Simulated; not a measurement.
## GaN (P6_3mc): bands and screening cutoff converge together

Wanted: the G0W0 gap of GaN (P6_3mc) over a grid of bands and cutoffs.

Method: G0W0 on PBE, plane waves, PAW; PAW set soft_1.

The database entry behind the starting cell has ideal inner coordinates that were not refined, so it need not match the best structure at ambient conditions.

### 1. Starting point

The structure is hexagonal, space group P6_3mc (No. 186). Conventional cell: a = 3.190 Å, b = 3.190 Å, c = 5.189 Å, α = 90.00°, β = 90.00°, γ = 120.00°. Ga has 4 N at 1.95 Å nearest. Nearest to N lie 4 Ga at 1.95 Å. Farther neighbours and most contacts between anions are not listed.

The cell and positions come from the Crystallography Open Database and are kept as given unless a step says otherwise.

### 2. 36 empty bands, screening to 50 eV

Now the one-shot GW correction: screening in the RPA, then the self-energy of the levels asked for. This step takes PAW set soft_1 files.

Contents of input.yaml:

```yaml
crystal:
  lattice:
    - [3.19, 0.0, 0.0]
    - [-1.595, 2.7626210381, 0.0]
    - [0.0, 0.0, 5.189]
  atoms:
    - { symbol: Ga, position: [0.6666666667, 0.3333333333, 0.0] }
    - { symbol: Ga, position: [0.3333333333, 0.6666666667, 0.5] }
    - { symbol: "N", position: [0.6666666667, 0.3333333333, 0.375] }
    - { symbol: "N", position: [0.3333333333, 0.6666666667, 0.875] }
kpoints:
  mp_grid: { grid: [6, 6, 4] }
hamiltonian:
  xc: pbe
  pseudopotentials: { kind: paw, paw: { folder: soft_1 } }
scf:
  occupations: { method: fixed }
gw:
  n_empty_bands: 36
  ecut_chi: 50
  qp_bands: [v2, c2]
  qp_kpoints: band_edges
  screening: { model: contour_deformation }
```

On the command line:

```console
dft run input.yaml --threads 3 --pin off --max-ram 92160MiB --backend cuda --events-out ev --progress --plain --runs-dir out --devices 1 --max-vram 13GiB
```

Numbers of over 12 decimals in the logs are rounded to 6 here.

The log of the run:

```text
GPUs: using 1 of 1 available (devices: 1).
Engine: dft, x86_64-unknown-linux-gnu
Pseudopotentials: kind: paw
Pseudopotential: Ga, paw, valence charge 13, recommended cutoff 420 eV (normal), soft_1/Ga.paw
Pseudopotential: N, paw, valence charge 5, recommended cutoff 420 eV (normal), soft_1/N.paw
Functional definition: PBE
  parameter kappa = 0.804
  parameter beta = 0.066725
  exchange = pbe_x(kappa = kappa, mu = beta*pi^2/3)
  correlation = pbe_c(beta = beta)
device memory: the entry about to start is reckoned to put 0.6 GiB on a device that reports 54.5 GiB free (of which the cap on the GPU budget leaves the run 13.0 GiB)
GPU FFT provider: cuFFT
GPU libraries: cuBLAS 13.8.2, cuFFT 12.4.0, cuSOLVER 12.3.4
Crystal: 4 atoms, lattice volume = 45.729 Å³
Basis set: ecut = 420 eV, 917 PW (Γ)
Bands: 22, of which v1, the nominal top of the filled ones, is band 18 counted from 1 (17 counted from 0)
Symmetry: 12 space group operations
Space group: P63mc (ITA 186), of the structure as read, at distance tolerance 3.6e-5 Å
k-points: 21 of 144 (time reversal used)
Non-local potential: Ga, projectors of the file, l = 0: 2, l = 1: 2, l = 2: 3, l = 3: 1
Non-local potential: N, projectors of the file, l = 0: 2, l = 1: 2, l = 2: 1
PAW form: soft (Blöchl's): semilocal exchange-correlation on the pseudo side does not see the compensation charge
PAW one-centre angular grid: Ga, 590 points (default); XC on 64 Gauss nodes
PAW one-centre angular grid: N, 110 points (default); XC on 64 Gauss nodes
Initial density: superposition of atomic densities (chi_scale 0.1, normalization cell, long waves kept (reshape's long-wave potential 0.00 eV rms))
Initial wavefunctions: pseudopotential atomic-orbital guess
GPU buffer pool allocated for 20736 grid points (all kernels)
GPU transforms: local potential and band sums: pruned to the plane-wave sphere, on 24×24×36
Functional: x = pbe(κ = 0.804, μ = 0.219515), c = pbe(β = 0.066725)
SCF iter   1: F=—  HF=-8337.203660 eV  |F-HF|=—  |Δ(HF+E_count)|=         —  Δρ=1.13e-1  dr2=5.09e0  ethr=3.10e-3  ⟨swp⟩=4.0  Hψ=1676  notcnv=0  defer=6
preconditioner: auto → Resta (q_TF=auto, 2.622 Å⁻¹)  ε∞=4.8  [insulator: Δε(μ)=2.712 eV  Ē_g=16.854 eV  n_scr=22 (ndim 8)  ℏωp=32.9 eV  f_vac=0.000  ε∞_Penn≈4.8]
SCF iter   2: F=—  HF=-8335.919140 eV  |F-HF|=—  |Δ(HF+E_count)|=    1.28e0  Δρ=4.68e-2  dr2=5.39e-1  ethr=3.10e-3  ⟨swp⟩=2.0  Hψ=1077  notcnv=0  defer=17
SCF iter   3: F=—  HF=-8335.833719 eV  |F-HF|=—  |Δ(HF+E_count)|=   8.54e-2  Δρ=1.84e-2  dr2=1.11e-1  ethr=1.50e-3  ⟨swp⟩=2.0  Hψ=674  notcnv=0  defer=40
SCF iter   4: F=—  HF=-8335.820793 eV  |F-HF|=—  |Δ(HF+E_count)|=   1.29e-2  Δρ=3.22e-3  dr2=5.86e-3  ethr=3.10e-4  ⟨swp⟩=3.0  Hψ=881  notcnv=0  defer=40
SCF iter   5: F=—  HF=-8335.819480 eV  |F-HF|=—  |Δ(HF+E_count)|=   1.31e-3  Δρ=2.80e-3  dr2=2.13e-3  ethr=1.63e-5  ⟨swp⟩=2.0  Hψ=880  notcnv=0  defer=40
SCF iter   6: F=—  HF=-8335.820879 eV  |F-HF|=—  |Δ(HF+E_count)|=   1.40e-3  Δρ=7.59e-4  dr2=2.05e-4  ethr=5.91e-6  ⟨swp⟩=2.9  Hψ=884  notcnv=0  defer=40
SCF iter   7: F=—  HF=-8335.821055 eV  |F-HF|=—  |Δ(HF+E_count)|=   1.75e-4  Δρ=1.30e-4  dr2=8.75e-6  ethr=5.70e-7  ⟨swp⟩=2.0  Hψ=857  notcnv=0  defer=38
SCF iter   8: F=—  HF=-8335.821065 eV  |F-HF|=—  |Δ(HF+E_count)|=   1.04e-5  Δρ=1.82e-5  dr2=1.24e-7  ethr=2.43e-8  ⟨swp⟩=2.0  Hψ=840  notcnv=0
SCF iter   9: F=-8335.821065 eV  HF=-8335.821065 eV  |F-HF|=3.07e-9  |Δ(HF+E_count)|=   1.97e-7  Δρ=2.62e-6  dr2=3.38e-9  ethr=2.78e-10  ⟨swp⟩=4.1  Hψ=1511  notcnv=0
SCF 1 converged in 9 iterations: F = -8335.821065 eV  dr2 = 3.38e-9
[...]
device memory: the entry about to start is reckoned to put 0.7 GiB on a device that reports 53.3 GiB free (of which the cap on the GPU budget leaves the run 13.0 GiB)
NSCF: frozen V_eff on 21 k-points, pencils in batches of 32, up to order 88
[...]
device memory: the entry about to start is reckoned to put 1.0 GiB on a device that reports 55.2 GiB free (of which the cap on the GPU budget leaves the run 13.0 GiB)
NSCF: frozen V_eff on 21 k-points, pencils in batches of 32, up to order 236
G₀W₀ screening: q 1/21
[... further progress lines ...]
SCF converged after 9 iterations
Free energy (F): -8335.821065 eV
Harris-Foulkes:  -8335.821065 eV  (|F-HF|=3.07e-9)
Internal energy: -8335.821065 eV  (E = F + TS)
E sigma→0 (E₀):  -8335.821065 eV
Fermi energy:    9.680356 eV
--- Per-component energies (eV) ---
  E_band       = -10.870753
  E_kinetic    = 481.924142
  E_local      = -2834.648956  (includes V_loc(G=0)·N_el)
  E_nonlocal   = -109.339116
  E_hartree    = 1792.821324
  E_xc         = -244.713228
  E_vxc        = -261.990450  (∫ρ·V_xc dr)
  E_paw        = -4249.358194  (= ΣΔE_a)
  E_vpaw       = -872.461541  (= ΣTr[D̂ρ^β])
  E_aug_tail   = 0.001510  (compensation charges beyond the density's cutoff)
  E_ewald      = -3172.508547
  E_smearing   = -0.000000  (= −TS)
  E_closure    = -0.000000  (closes the sum)
  Σ components = -8335.821065   (vs F -8335.821065, Δ=0.00e0)
--- Band table (eV; the first three rows and the last of 21) ---
  k-point 0: bands = [... 14 lower, 8.6362, 9.6161, 9.6804, 9.6804, 11.5708, 13.9224, 18.8640, 19.5628]
  k-point 1: bands = [... 14 lower, 8.7826, 8.7826, 9.5208, 9.5208, 12.7681, 14.0264, 18.4765, 19.2403]
  k-point 2: bands = [... 14 lower, 9.1450, 9.1450, 9.1450, 9.1450, 13.9058, 13.9058, 18.1603, 18.1603]
  k-point 20: bands = [... 14 lower, 5.5091, 5.5091, 8.1880, 8.1880, 16.0948, 16.0948, 16.9773, 16.9773]
--- G₀W₀: contour deformation, 6 samples at zero and on the imaginary axis and 2 off it, 144 q-points, 36 empty bands' worth ---
  eigenvalues of the whole cell's RPA ε∞ on this k-mesh (on a slab, of 1 + 4πα/V) = 6.1109, 6.1670, 6.1670; static W/v taken at q = 0 is 0.162567
  bands read: the sum over 54 bands ends inside a degenerate multiplet in 2 slots, whose members it reads at an even weight; the widest, k=0: bands 54 to 55 (counted from 1) at 1/2 each
  gw.qp_kpoints: band_edges: 15 of 21 stored k-points solved, in 1 pass; an edge of the gap read off the rows below is read off those points alone
    valence top: of the k-points left out ik 12 came nearest to being solved in a further pass, in band 18 (counted from 1, as in the quasiparticle table): it holds the edge there only if its correction is more favourable than any solved in that band by at least 0.924 eV; those differ by 0.412 eV
    conduction bottom: of the k-points left out ik 12 came nearest to being solved in a further pass, in band 19 (counted from 1, as in the quasiparticle table): it holds the edge there only if its correction is more favourable than any solved in that band by at least 2.631 eV; those differ by 0.764 eV
  `?` marks the rows in doubt; gw_qp.tsv's column doubts and the gw_qp event give each row's grounds
    ik  band        ε_KS         Σx   Σc(E_QP)       V_xc       Z   E_QP_lin       E_QP  E_QP is
     0    17      9.6804   -23.8574     3.5953   -20.2303  0.7780     9.6485     9.6485  root
     0    18      9.6804   -23.8574     3.5953   -20.2303  0.7780     9.6485     9.6485  root
     0    19     11.5708   -11.5392    -3.3371   -15.7696  0.8126    12.4747    12.4640  root
     0    20     13.9224   -10.1834    -3.9630   -15.2907  0.8144    15.0892    15.0667  root
     1    17      9.5208   -23.7219     3.6379   -20.0301  0.7773     9.4668     9.4668  root
     1    18      9.5208   -23.7219     3.6379   -20.0301  0.7773     9.4668     9.4668  root
     1    19     12.7681   -12.2078    -3.2262   -16.4935  0.8030    13.8447    13.8276  root
     1    20     14.0264   -10.1639    -3.9829   -15.3102  0.8116    15.2136    15.1897  root
     2    17      9.1450   -23.3824     3.7215   -19.5598  0.7757     9.0438     9.0440  root
     2    18      9.1450   -23.3824     3.7215   -19.5598  0.7757     9.0438     9.0440  root
     2    19     13.9058   -10.8618    -3.8392   -15.8898  0.8028    15.1204    15.0946  root
     2    20     13.9058   -10.8618    -3.8392   -15.8898  0.8028    15.1204    15.0946  root
     3    17      9.3300   -23.3912     3.6130   -19.7130  0.7772     9.2648     9.2648  root
     3    18      9.4436   -23.6151     3.6528   -19.9047  0.7769     9.3859     9.3860  root
[...]
18    19     14.8085    -7.4426    -3.8938   -11.8406  0.8199    15.3163    15.3128  root
    18    20     17.4614   -11.2866    -4.8642   -17.9138  0.7730    19.3734    19.2244  root ?
    20    17      8.1880   -22.2764     3.8744   -18.2403  0.7705     8.0259     8.0263  root
    20    18      8.1880   -22.2764     3.8744   -18.2403  0.7705     8.0259     8.0263  root
    20    19     16.0948    -9.5392    -4.2978   -14.9797  0.8079    17.2636    17.2376  root
    20    20     16.0948    -9.5392    -4.2978   -14.9797  0.8079    17.2636    17.2376  root
```

It took 12 s on 1 × NVIDIA H100 80GB HBM3 (shared by 6 runs) with 3 threads of AMD EPYC 7R13 (Zen 3), shared host; peak memory 0.99 GiB.

This step gave:

```yaml
bands_summed: 54
rpa_eps_infinity_on_this_mesh_eigenvalues: 6.111, 6.167, 6.167
plane_waves_in_the_screening_matrix: 35
q_points_in_the_mesh: 144
g0w0_gap_on_the_mesh: 2.816 eV
k_of_the_valence_top: 0, 0, 0
k_of_the_conduction_bottom: 0, 0, 0
starting_gap_on_the_mesh: 1.890 eV
z_at_the_valence_top: 0.7780
z_at_the_conduction_bottom: 0.8126
least_direct_g0w0_gap_on_the_computed_points: 2.816 eV
```

The gap on the mesh goes from 1.89 eV to 2.82 eV, a correction of +0.93 eV. Between the two edge states, bare exchange in place of the xc potential would open the gap by 7.86 eV, and correlation takes back 6.93 eV.

### 3. 190 empty bands, screening to 50 eV

Changes to input.yaml since step 2:

```diff
@@ -18,3 +18,3 @@
 gw:
-  n_empty_bands: 36
+  n_empty_bands: 190
   ecut_chi: 50
```

The log of the run:

```text
GPUs: using 1 of 1 available (devices: 1).
[...]
GPU FFT provider: cuFFT
GPU libraries: cuBLAS 13.8.2, cuFFT 12.4.0, cuSOLVER 12.3.4
Crystal: 4 atoms, lattice volume = 45.729 Å³
Basis set: ecut = 420 eV, 917 PW (Γ)
Bands: 22, of which v1, the nominal top of the filled ones, is band 18 counted from 1 (17 counted from 0)
Symmetry: 12 space group operations
[...]
k-points: 21 of 144 (time reversal used)
[...]
1    20     14.0264   -10.1639    -4.3734   -15.3102  0.8127    14.8077    14.7992  root
[...]
20    17      8.1880   -22.2764     3.6441   -18.2403  0.7725     7.7936     7.7960  root
    20    18      8.1880   -22.2764     3.6441   -18.2403  0.7725     7.7936     7.7960  root
    20    19     16.0948    -9.5392    -4.7034   -14.9797  0.8088    16.8409    16.8320  root
    20    20     16.0948    -9.5392    -4.7034   -14.9797  0.8088    16.8409    16.8320  root
[key lines of the parts left out:]
SCF converged after 9 iterations
Free energy (F): -8335.821065 eV
Fermi energy:    9.680356 eV
```

Wall time 16 s (1 × NVIDIA H100 80GB HBM3 (shared by 6 runs) with 3 threads); peak memory 1.2 GiB; 17 s of CPU time.

Numbers from this step:

```yaml
bands_summed: 208
rpa_eps_infinity_on_this_mesh_eigenvalues: 6.162, 6.212, 6.212
plane_waves_in_the_screening_matrix: 35
g0w0_gap_on_the_mesh: 2.709 eV
k_of_the_valence_top: 0, 0, 0
k_of_the_conduction_bottom: 0, 0, 0
starting_gap_on_the_mesh: 1.890 eV
least_direct_g0w0_gap_on_the_computed_points: 2.709 eV
```

Against the run with 6×6×4 mesh, 36 empty bands, screening to 50 eV, PAW set soft_1 files, the gap moves by −0.11 eV.

### 4. 103 empty bands, screening to 100 eV

Bands and screening cutoff are moved together, since each hides the error of the other.

Changes to input.yaml since step 3:

```diff
@@ -18,4 +18,4 @@
 gw:
-  n_empty_bands: 190
-  ecut_chi: 50
+  n_empty_bands: 103
+  ecut_chi: 100
   qp_bands: [v2, c2]
```

The log of the run:

```text
GPUs: using 1 of 1 available (devices: 1).
[...]
GPU FFT provider: cuFFT
GPU libraries: cuBLAS 13.8.2, cuFFT 12.4.0, cuSOLVER 12.3.4
Crystal: 4 atoms, lattice volume = 45.729 Å³
Basis set: ecut = 420 eV, 917 PW (Γ)
Bands: 22, of which v1, the nominal top of the filled ones, is band 18 counted from 1 (17 counted from 0)
Symmetry: 12 space group operations
[...]
k-points: 21 of 144 (time reversal used)
[...]
1    20     14.0264   -10.1639    -4.3305   -15.3102  0.8080    14.8516    14.8421  root
[...]
20    17      8.1880   -22.2764     3.4881   -18.2403  0.7663     7.6352     7.6400  root
    20    18      8.1880   -22.2764     3.4881   -18.2403  0.7663     7.6352     7.6400  root
    20    19     16.0948    -9.5392    -4.6651   -14.9797  0.8054    16.8802    16.8702  root
    20    20     16.0948    -9.5392    -4.6651   -14.9797  0.8054    16.8802    16.8702  root
[key lines of the parts left out:]
SCF converged after 9 iterations
Free energy (F): -8335.821065 eV
Fermi energy:    9.680356 eV
```

Run time: 16 s. Hardware: 1 × NVIDIA H100 80GB HBM3 (shared by 6 runs) with 3 threads; peak memory 1.1 GiB; 18 s of CPU time.

The G0W0 gap on the mesh is 2.994 eV.

### 5. 539 empty bands, screening to 100 eV

Changes to input.yaml since step 4:

```diff
@@ -18,3 +18,3 @@
 gw:
-  n_empty_bands: 103
+  n_empty_bands: 539
   ecut_chi: 100
```

The log of the run:

```text
GPUs: using 1 of 1 available (devices: 1).
[...]
GPU FFT provider: cuFFT
GPU libraries: cuBLAS 13.8.2, cuFFT 12.4.0, cuSOLVER 12.3.4
Crystal: 4 atoms, lattice volume = 45.729 Å³
Basis set: ecut = 420 eV, 917 PW (Γ)
Bands: 22, of which v1, the nominal top of the filled ones, is band 18 counted from 1 (17 counted from 0)
Symmetry: 12 space group operations
[...]
k-points: 21 of 144 (time reversal used)
[...]
1    20     14.0264   -10.1639    -4.5617   -15.3102  0.8084    14.6154    14.6110  root
[...]
20    17      8.1880   -22.2764     3.3230   -18.2403  0.7667     7.4666     7.4750  root
    20    18      8.1880   -22.2764     3.3230   -18.2403  0.7667     7.4666     7.4750  root
    20    19     16.0948    -9.5392    -4.8856   -14.9797  0.8058    16.6544    16.6498  root
    20    20     16.0948    -9.5392    -4.8856   -14.9797  0.8058    16.6544    16.6498  root
[key lines of the parts left out:]
SCF converged after 9 iterations
Free energy (F): -8335.821065 eV
Fermi energy:    9.680356 eV
```

Elapsed: 51 s, on 1 × NVIDIA H100 80GB HBM3 (shared by 6 runs) with 3 threads; peak memory 1.6 GiB; 71 s of CPU time.

The G0W0 gap on the mesh is 2.963 eV.

### 6. 36 empty bands, screening to 150 eV

Changes to input.yaml since step 5:

```diff
@@ -18,4 +18,4 @@
 gw:
-  n_empty_bands: 539
-  ecut_chi: 100
+  n_empty_bands: 36
+  ecut_chi: 150
   qp_bands: [v2, c2]
```

The log of the run:

```text
GPUs: using 1 of 1 available (devices: 1).
[...]
GPU FFT provider: cuFFT
GPU libraries: cuBLAS 13.8.2, cuFFT 12.4.0, cuSOLVER 12.3.4
Crystal: 4 atoms, lattice volume = 45.729 Å³
Basis set: ecut = 420 eV, 917 PW (Γ)
Bands: 22, of which v1, the nominal top of the filled ones, is band 18 counted from 1 (17 counted from 0)
Symmetry: 12 space group operations
[...]
k-points: 21 of 144 (time reversal used)
[...]
18    20     17.4614   -11.2866    -4.9068   -17.9138  0.7661    19.3083    19.1818  root ?
    20    17      8.1880   -22.2764     3.8336   -18.2403  0.7638     7.9849     7.9855  root
    20    18      8.1880   -22.2764     3.8336   -18.2403  0.7638     7.9849     7.9855  root
    20    19     16.0948    -9.5392    -4.2304   -14.9797  0.8050    17.3349    17.3049  root
    20    20     16.0948    -9.5392    -4.2304   -14.9797  0.8050    17.3349    17.3049  root
[key lines of the parts left out:]
SCF converged after 9 iterations
Free energy (F): -8335.821065 eV
Fermi energy:    9.680356 eV
```

It took 14 s on 1 × NVIDIA H100 80GB HBM3 (shared by 6 runs) with 3 threads; peak memory 1.1 GiB; 15 s of CPU time.

The G0W0 gap on the mesh is 3.003 eV.

### 7. 190 empty bands, screening to 150 eV

Changes to input.yaml since step 6:

```diff
@@ -18,3 +18,3 @@
 gw:
-  n_empty_bands: 36
+  n_empty_bands: 190
   ecut_chi: 150
```

The log of the run:

```text
GPUs: using 1 of 1 available (devices: 1).
[...]
GPU FFT provider: cuFFT
GPU libraries: cuBLAS 13.8.2, cuFFT 12.4.0, cuSOLVER 12.3.4
Crystal: 4 atoms, lattice volume = 45.729 Å³
Basis set: ecut = 420 eV, 917 PW (Γ)
Bands: 22, of which v1, the nominal top of the filled ones, is band 18 counted from 1 (17 counted from 0)
Symmetry: 12 space group operations
[...]
k-points: 21 of 144 (time reversal used)
[...]
1    20     14.0264   -10.1639    -4.5017   -15.3102  0.8069    14.6764    14.6709  root
[...]
20    17      8.1880   -22.2764     3.2805   -18.2403  0.7641     7.4228     7.4324  root
    20    18      8.1880   -22.2764     3.2805   -18.2403  0.7641     7.4228     7.4324  root
    20    19     16.0948    -9.5392    -4.8129   -14.9797  0.8047    16.7285    16.7224  root
    20    20     16.0948    -9.5392    -4.8129   -14.9797  0.8047    16.7285    16.7224  root
[key lines of the parts left out:]
SCF converged after 9 iterations
Free energy (F): -8335.821065 eV
Fermi energy:    9.680356 eV
```

Wall time 24 s (1 × NVIDIA H100 80GB HBM3 (shared by 6 runs) with 3 threads); peak memory 1.2 GiB.

The G0W0 gap on the mesh is 3.038 eV.

[end of part 1 of 2]

[Paths, hosts, dates, memory and timing lines, banners, echoed tables and standing remarks are left out of the program output.]

[Logs are printed without paths, hosts, clocks, repeated set-up lines and the standing remarks that a program may print on its own settings, such as how far it seeks lower states.]

[Runs of the session that timed out or met a known fault of the program may be left out.]

[Cells called generated may have been cut or substituted from an entry of the Crystallography Open Database or the Materials Project.]

[Hosts, paths, dates, database ids (printed as entryN), source tags and the programs' standing remarks are cut or masked in the printed files.]
